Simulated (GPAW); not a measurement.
**CdO (honeycomb monolayer): G0W0 with GPAW, start to end**

The cell holds 2 atoms: 1 Cd and 1 O. Cell: a = 3.657 Å, b = 3.657 Å, c = 11.400 Å, α = 90.0°, β = 90.0°, γ = 120.0°. Vacuum lies along c.

```
method               : DFT, PBE, plane waves, PAW (and 1 further level or step)
program              : GPAW 26.7.0
settings of one run  : cutoff 700 eV, GPAW PAW setups 1.2.1 data release, 9×9×1 k-mesh
cost                 : 4 runs, 5.6 min in all on 8 MPI ranks of Arm Neoverse N1, shared host (the runs of this entry)
notes                : Values taken over the cell’s volume include its vacuum. The start is a generated structure, not a measured one. Limits: no spin-orbit coupling. Bands and cutoff are finite, so the gap is not at the basis limit. The miss can reach some tenths of an eV and take either sign; the mesh is an error of its own.
PBE gap              : 0.78 eV, direct
G0W0 gap on the mesh : 2.11 eV
GW settings          : 9×9×1 mesh, 99 bands, screening to 48 eV, full frequency, Hilbert transform
known limits         : not at the basis limit; d shell near the gap, gap tends to lie low; no spin-orbit coupling
```

G0W0 moves the gap on the mesh from 0.78 eV to 2.11 eV (+1.33 eV), with Z of 0.65 and 0.71 at the edges. Only 1 of the mesh's irreducible points was corrected, so a valley elsewhere could overtake.

[Paths, hosts, dates, memory and timing lines, banners, echoed tables and standing remarks are left out of the program output.]

[Logs are printed without paths, hosts, clocks, repeated set-up lines and the standing remarks that a program may print on its own settings, such as how far it seeks lower states.]

[Runs of the session that timed out or met a known fault of the program may be left out.]

[Hosts, paths, dates, database ids (printed as entryN), source tags and the programs' standing remarks are cut or masked in the printed files.]
